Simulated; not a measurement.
# WSSe/WSSe (bilayer of trigonal-prismatic sheets): band gap by G0W0 on PBE

Aim: the quasiparticle gap of WSSe/WSSe (bilayer of trigonal-prismatic sheets), starting from PBE.

Main program and level: unnamed code; PBE, then G0W0 on it, plane waves, PAW.

This is a report of a sequence of runs, with most program output left out.

### 1. Set-up

The cell holds 6 atoms: 2 W, 2 S and 2 Se. Its edges and angles: a = 3.252 Å, b = 3.252 Å, c = 46.200 Å, α = 90.0°, β = 90.0°, γ = 120.0°. Regions: layer 1 (WSSe), 3 atoms (1 W, 1 S and 1 Se); layer 2 (WSSe), 3 atoms (1 W, 1 S and 1 Se). Vacuum lies along c.

The start is a generated structure, not a measured one. At the settings of the band run the largest force is still 0.13 eV/Å. Spin-orbit coupling is left out unless a step names it. The Coulomb interaction is cut off across the vacuum.

### 2. Relaxation

The structure is relaxed first.

This step: DFT, PBE-D3(BJ), plane waves, PAW; PAW set soft_1.

input.yaml reads:

```yaml
crystal:
  lattice:
    - [3.2525, 0.0, 0.0]
    - [-1.62625, 2.8167476258, 0.0]
    - [0.0, 0.0, 46.2]
  atoms:
    - { symbol: W, position: [0.3333333333, 0.6666666667, 0.4324675325] }
    - { symbol: S, position: [0.6666666667, 0.3333333333, 0.4675324675] }
    - { symbol: Se, position: [0.6666666667, 0.3333333333, 0.3974025974] }
    - { symbol: W, position: [0.6666666667, 0.3333333333, 0.5675324675] }
    - { symbol: S, position: [0.0, 0.0, 0.5324675325] }
    - { symbol: Se, position: [0.0, 0.0, 0.6025974026] }
  periodic: [true, true, false]
kpoints:
  mp_grid: { grid: [9, 9, 1] }
hamiltonian:
  xc: pbe
  dispersion: d3bj
  pseudopotentials: { kind: paw, paw: { folder: soft_1 } }
scf:
  occupations: { method: fermi_dirac, width: 0.02 }
relax:
  f_tol: 0.01
  max_steps: 100
  cell: {}
```

On the command line:

```console
dft run input.yaml --threads 4 --pin off --max-ram 17510MiB --backend cpu --events-out ev --progress --plain --runs-dir out
```

It took 41 s on 4 threads of Arm Neoverse V1, shared host; peak memory 0.84 GiB; 2.6 min of CPU time.

Relaxation path:

```tsv
step	energy less that of the first step (eV)	largest force component (eV/Å)	volume (Å³)
1	0.0000	2.6947	423.26
2	-0.1611	1.4997	408.92
3	-0.2580	0.1319	418.11
4	-0.2617	0.0480	415.39
5	-0.2618	0.0235	415.20
6	-0.2620	0.0042	415.00
7*	-0.2614	0.0041	415.00
```

Relaxation steps marked * repeat the geometry before them on a plane-wave basis chosen anew for their cell, so energy and pressure can jump there.

Forces are held to the 6 operations that the run works with; a distortion that breaks them can't arise in this run.

```tsv
cell as run	before	after	change
a (Å)	3.252	3.221	-1.0 %
b (Å)	3.252	3.221	-1.0 %
```

The atoms that moved most (Å, along periodic axes as changes of fractional coordinates times the final cell, across vacuum about the mean position):

```tsv
atom	dx	dy	dz	length
W1	0.000	0.000	0.144	0.144
W4	0.000	0.000	-0.143	0.143
S5	0.000	0.000	-0.063	0.063
S2	0.000	0.000	0.062	0.062
Se6	0.000	0.000	-0.045	0.045
Se3	0.000	0.000	0.045	0.045
```

The relaxed structure:

```xyz
6
Lattice="3.2206 0.0000 0.0000 -1.6103 2.7891 0.0000 0.0000 0.0000 46.2000" Properties=species:S:1:pos:R:3
W     0.0000    1.8594   20.1237
S     1.6103    0.9297   21.6624
Se    1.6103    0.9297   18.4054
W     1.6103    0.9297   26.0769
S     0.0000    0.0000   24.5371
Se    0.0000    0.0000   27.7945
```

### 3. Bands along the symmetry lines

Levels along a band path and on the mesh show where this functional puts the band edges.

This step: DFT, PBE, plane waves, PAW; PAW set soft_1.

The cell differs from the one that the last finished run ended in (c 46.200 → 42.000 Å).

input.yaml reads:

```yaml
crystal:
  lattice:
    - [3.2206075182, 0.0, 0.0]
    - [-1.6103037591, 2.7891279264, 0.0]
    - [0.0, 0.0, 42.0]
  atoms:
    - { symbol: W, position: [0.3333333333, 0.6666666667, 0.4291374954] }
    - { symbol: S, position: [0.6666666667, 0.3333333333, 0.4657719506] }
    - { symbol: Se, position: [0.6666666667, 0.3333333333, 0.3882239616] }
    - { symbol: W, position: [0.6666666667, 0.3333333333, 0.5708793871] }
    - { symbol: S, position: [0.0, 0.0, 0.5342191129] }
    - { symbol: Se, position: [0.0, 0.0, 0.6117760384] }
  periodic: [true, true, false]
kpoints:
  mp_grid: { grid: [9, 9, 1] }
  band_path:
    path:
      - [0, 0, 0]
      - [0.5, 0, 0]
      - [0.3333333333333, 0.3333333333333, 0]
      - [0, 0, 0]
    npoints: 10
hamiltonian:
  xc: pbe
  pseudopotentials: { kind: paw, paw: { folder: soft_1 } }
scf:
  occupations: { method: fermi_dirac, width: 0.02 }
  n_extra_bands: 6
output:
  eigenvalues: true
  forces: true
  stress: true
  write_density: true
  write_potential: true
  elf: true
  volumetric_format: npy
```

Elapsed: 15 s, on 4 threads; peak memory 0.89 GiB; 59 s of CPU time.

This step gave:

```
filled bands                    : 36
gap                             : 1.024 eV
valence top at                  : Γ
conduction bottom at            : k = (0.167, 0.167, 0.000)
least direct gap                : 1.718 eV
cell height                     : 42 Å
thickness between outer atoms   : 9.389 Å
ionisation potential (top face) : 4.352 eV
electron affinity (top face)    : 3.328 eV
```

Over mesh and path the gap is 1.024 eV, from k = Γ to k = (0.167, 0.167, 0.000). The least direct gap found is 1.718 eV, at k = (0.333, 0.333, 0.000). On the 9×9×1 mesh alone the same run gives 1.107 eV, so that mesh misses an edge of PBE: 1.107 − 1.024 = +0.083 eV. The program's warnings for this run: xc potential rough in thin density.

The electronic bands at the labelled points (eV, zero at the top of the highest nominally filled band):

```tsv
point	band 33	band 34	band 35	band 36	band 37	band 38	band 39	band 40
Γ	-1.81	-1.81	-1.10	0.00	2.24	2.24	2.40	2.40
halfway	-2.23	-2.14	-1.57	-1.36	1.28	1.59	1.82	1.99
M	-1.67	-1.65	-1.53	-1.49	2.07	2.16	2.33	2.46
halfway	-2.89	-2.73	-1.06	-0.92	1.75	1.83	2.60	2.72
K	-3.09	-2.93	-0.68	-0.58	1.13	1.22	2.33	2.41
halfway	-2.14	-2.00	-1.40	-1.31	1.02	1.32	1.94	2.03
Γ	-1.81	-1.81	-1.10	0.00	2.24	2.24	2.40	2.40
```

Electrostatic potential energy in the ca plane at fractional y = 0.333, with atoms of S and Se and W within 0.2 Å of it. With pseudopotentials it is smooth inside the atoms' cores, unlike the true potential.

Ten even steps from '0' (-48 eV) to '9' (0 eV), each cell a mean:
```
99999999999998655688888645799999987522478889
99999999999997588568887200389999985100058999
99999999999996699668986011179999984000048999
99999999999997577578887200389999985100158999
99999999999998755688778755799999987533578889
99999999999999988886567889999998888877887778
99999999999999999876457899999998778888887668
99999999999999988887667889999998888877888778
```
Columns run along c (16.0 Å, from fractional 0.26 to 0.64 of the cell; values clipped at the 3rd and 97th percentile), rows up along a (3.2 Å). Atoms in or near the plane, at fractional coordinates: S at (0.47, 0.67), Se at (0.39, 0.67), W at (0.57, 0.67).

ELF in the ca plane at fractional y = 0.333, with atoms of S and Se and W within 0.2 Å of it. It is the smooth field of the valence electrons, not physical close to the nuclei.

Ten even steps from '0' (0.00) to '9' (0.93), each cell a mean:
```
00000000012578877763226888872024553355335554
00000000025799844664237734995001223666632321
00000000135899721564237401897100124732742210
00000000024799854664237745995001223566633321
00000000002478877753225888862024553344335654
00000000000123455422322454310157776322357777
00000000000000122212331121000268876433467778
00000000000124556532222455420157776322356777
```
Columns run along c (16.0 Å, from fractional 0.26 to 0.64 of the cell), rows up along a (3.2 Å). Atoms in or near the plane, at fractional coordinates: S at (0.47, 0.67), Se at (0.39, 0.67), W at (0.57, 0.67).

### 4. G0W0 on the 6×6×1 mesh

G0W0 replaces the xc potential by a self-energy built once from the orbitals of the start. Levels are corrected in the window of bands that the input names, at points of the mesh.

This step: G0W0 on PBE, plane waves, PAW; PAW set soft_1.

input.yaml, the sections that differ from step 3:

```yaml
kpoints:
  mp_grid: { grid: [6, 6, 1] }
scf:
  occupations: { method: fixed }
  convergence: { dr2_threshold: 1.0e-10 }
gw:
  n_empty_bands: 556
  ecut_chi: 75.0
  qp_bands: [v2, c2]
  qp_kpoints: band_edges
  screening: { model: contour_deformation }
# crystal, hamiltonian: as in step 3
# output: removed
```

Elapsed: 11 min, on 4 threads; peak memory 7 GiB; 43 min of CPU time.

This step gave:

```yaml
bands_summed: 592
plane_waves_in_the_screening_matrix: 539
q_points_in_the_mesh: 36
g0w0_gap_over_the_corrected_points: 1.498 eV
k_of_the_valence_top: 0, 0, 0
k_of_the_conduction_bottom: 0.1667, 0.1667, 0
starting_gap_on_the_mesh: 1.026 eV
z_at_the_valence_top: 0.7432
z_at_the_conduction_bottom: 0.7504
least_direct_g0w0_gap_over_the_corrected_points: 2.340 eV
```

Over 5 of 7 irreducible mesh points the G0W0 gap is 1.498 eV, from k = Γ to k = (0.167, 0.167, 0.000). The PBE gap of this run on the mesh is 1.026 eV. The two states that bound the G0W0 gap lie that far apart at the start, so the correction of the gap is 1.498 − 1.026 = +0.472 eV. The start of this run differs from the step before in mesh (9×9×1 and 6×6×1).

Labels follow the order of the start: v1 is the top filled band, c1 the lowest empty one; levels that stay degenerate share a row, the window can cut a multiplet, doubted levels are not marked in this list, bands outside the window were not corrected, and the list may be a part of the corrected levels. Levels before and after the correction, in eV, zero at the valence-band top of each column:

```tsv
	conduction bottom	valence top
Kohn-Sham	1.03	0.00
G0W0	1.50	0.00
```

```tsv
	level	occupation	energy (eV)
Kohn-Sham	Γ v2	2	-1.096
Kohn-Sham	Γ v1	2	0.000
Kohn-Sham	Γ c1-c2	0	2.242
Kohn-Sham	(0.167 0.167 0) v2	2	-1.403
Kohn-Sham	(0.167 0.167 0) v1	2	-1.304
Kohn-Sham	(0.167 0.167 0) c1	0	1.026
Kohn-Sham	(0.167 0.167 0) c2	0	1.324
G0W0	Γ v2	2	-1.193
G0W0	Γ v1	2	0.000
G0W0	Γ c1-c2	0	2.873
G0W0	(0.167 0.167 0) v2	2	-1.482
G0W0	(0.167 0.167 0) v1	2	-1.383
G0W0	(0.167 0.167 0) c1	0	1.498
G0W0	(0.167 0.167 0) c2	0	1.854
```

The parts of the quasiparticle energy for the two states that bound the G0W0 gap, in eV on the run's own scale (QP = start + Σx + Σc − Vxc, with Σc at the quasiparticle energy):

```tsv
edge	k	band	start	Σx	Σc	Vxc	Z	QP
valence top	Γ	36	−4.398	−19.153	0.746	−18.335	0.743	−4.470
conduction bottom	(0.167, 0.167, 0.000)	37	−3.372	−13.106	−3.458	−16.964	0.750	−2.972
```

### 5. Spin-orbit coupling

This run has two-component orbitals with spin-orbit coupling.

This step: DFT, PBE with spin-orbit coupling, plane waves, PAW; PAW set soft_1.

Changes to input.yaml since step 4:

```diff
@@ -14,14 +14,22 @@
 kpoints:
-  mp_grid: { grid: [6, 6, 1] }
+  mp_grid: { grid: [9, 9, 1] }
+  band_path:
+    path:
+      - [0.0, 0.0, 0.0]
+      - [0.5, 0.0, 0.0]
+      - [0.3333333333, 0.3333333333, 0.0]
+      - [0.1666666667, 0.1666666667, 0.0]
+    npoints: 1
 hamiltonian:
   xc: pbe
-  pseudopotentials: { kind: paw, paw: { folder: soft_1 } }
+  pseudopotentials: { kind: paw_fr, paw: { folder: soft_1 } }
 scf:
-  occupations: { method: fixed }
-  convergence: { dr2_threshold: 1.0e-10 }
-gw:
-  n_empty_bands: 556
-  ecut_chi: 75.0
-  qp_bands: [v2, c2]
-  qp_kpoints: band_edges
-  screening: { model: contour_deformation }
+  occupations: { method: fermi_dirac, width: 0.02 }
+  n_extra_bands: 12
+magnetization:
+  noncollinear: true
+  spin_orbit: true
+output:
+  eigenvalues: true
+  forces: true
+  stress: true
```

Run time: 67 s. Hardware: 4 threads; peak memory 2.6 GiB; 4.3 min of CPU time.

Numbers from this step:

```yaml
gap: 0.9111 eV
valence_top_at: Γ
conduction_bottom_at: k = (0.167, 0.167, 0.000)
least_direct_gap: 1.447 eV
cell_height: 42 Å
thickness_between_outer_atoms: 9.389 Å
ionisation_potential_top_face: 4.328 eV
electron_affinity_top_face: 3.417 eV
```

Over mesh and listed points the gap is 0.911 eV, from k = Γ to k = (0.167, 0.167, 0.000). The least direct gap found is 1.447 eV, at k = (0.333, 0.333, 0.000). On the 9×9×1 mesh alone the same run gives 0.993 eV, so that mesh misses an edge of PBE+SOC: 0.993 − 0.911 = +0.082 eV. PBE+SOC against PBE: 0.911 − 1.024 = −0.113 eV, with the same mesh, set of files (read in its fully relativistic form for the spin-orbit run) and cutoff, and both edges at the same k points. The spin-orbit run sees mesh and listed points alone, so its gap is an upper bound: the coupling can move an edge off these points, the more so as this crystal has no centre of inversion, and the change over the zone, its sign included where it is small, is not known.

### 6. Side by side

Each gap is the least one over the points named; times are wall times on shared hosts, not benchmarks. A G0W0 time includes the run's own self-consistent start. Runs with listed points see these and the mesh alone, so an edge that moves elsewhere is missed. Rows marked * are further runs, not shown as steps, whose inputs differ from the G0W0 step on the same start in the columns given; solver thresholds can differ too.

```tsv
level	mesh	files, cutoff	bands summed, screening	points	gap (eV)	valence top	conduction bottom	least direct gap (eV)	time
PBE	9×9×1	soft_1 PAW, 420 eV	-	mesh and path	1.024	Γ	(0.167, 0.167, 0.000)	1.718	15 s
PBE+SOC	9×9×1	soft_1 PAW, 420 eV	-	mesh and listed points	0.911	Γ	(0.167, 0.167, 0.000)	1.447	67 s
G0W0@PBE*	6×6×1	soft_1 PAW, 420 eV	260, 41 eV	5 of 7 irreducible mesh points	1.435	Γ	(0.167, 0.167, 0.000)	2.366	1.9 min
G0W0@PBE	6×6×1	soft_1 PAW, 420 eV	592, 75 eV	5 of 7 irreducible mesh points	1.498	Γ	(0.167, 0.167, 0.000)	2.340	11 min
```

### 7. What came out

| Item | Value |
| --- | --- |
| PBE gap over mesh and path | 1.024 eV, from k = Γ to k = (0.167, 0.167, 0.000) |
| G0W0@PBE gap over 5 of 7 irreducible mesh points | 1.498 eV, from k = Γ to k = (0.167, 0.167, 0.000) |
| PBE+SOC gap over mesh and listed points | 0.911 eV |
| GW settings | 6×6×1 mesh, 556 empty bands, screening to 75 eV, PAW set soft_1 files |
| known limits | finite bands, screening cutoff and k mesh; no spin-orbit coupling in G0W0 |

Over 5 of 7 irreducible mesh points the G0W0 gap is 1.498 eV, from k = Γ to k = (0.167, 0.167, 0.000). The PBE gap of this run on the mesh is 1.026 eV. The two states that bound the G0W0 gap lie that far apart at the start, so the correction of the gap is 1.498 − 1.026 = +0.472 eV. The valence state moves by −4.470 − (−4.398) = −0.072 eV and the conduction state by −2.972 − (−3.372) = +0.400 eV, on the run's own scale; with 260 bands the edge states move by +0.270 and +0.679 eV, so the split between the edges depends on the bands and cutoff. Both edges that PBE shows over mesh and path lie at k points where levels were corrected. Levels at other points were not corrected, so a lower G0W0 gap elsewhere in the zone is not ruled out. From 260 bands and 41 eV to 592 bands and 75 eV the gap moves by 1.498 − 1.435 = +0.063 eV; bands and screening cutoff rise together, so their parts are not told apart. Two runs can't test a law of convergence, so the limit is not known. PBE+SOC against PBE: 0.911 − 1.024 = −0.113 eV, with the same mesh, set of files (read in its fully relativistic form for the spin-orbit run) and cutoff, and both edges at the same k points. The spin-orbit run sees mesh and listed points alone, so its gap is an upper bound: the coupling can move an edge off these points, the more so as this crystal has no centre of inversion, and the change over the zone, its sign included where it is small, is not known. What spin-orbit coupling does to the G0W0 levels was not computed, so no sum with the G0W0 gap is formed. The G0W0 runs are scalar-relativistic. No pair of G0W0 runs that differ in the mesh alone is shown (6×6×1 is a supercell whose nearest images lie 19 Å apart), so the error from the mesh is not known here. G0W0 is shown with one set of atomic data (soft_1 PAW), so the error from the files is not known here.

[Paths, hosts, dates, memory and timing lines, banners, echoed tables and standing remarks are left out of the program output.]

[Logs are printed without paths, hosts, clocks, repeated set-up lines and the standing remarks that a program may print on its own settings, such as how far it seeks lower states.]

[Runs of the session that timed out or met a known fault of the program may be left out.]

[Cells called generated may have been cut or substituted from an entry of the Crystallography Open Database or the Materials Project.]

[Hosts, paths, dates, database ids (printed as entryN), source tags and the programs' standing remarks are cut or masked in the printed files.]
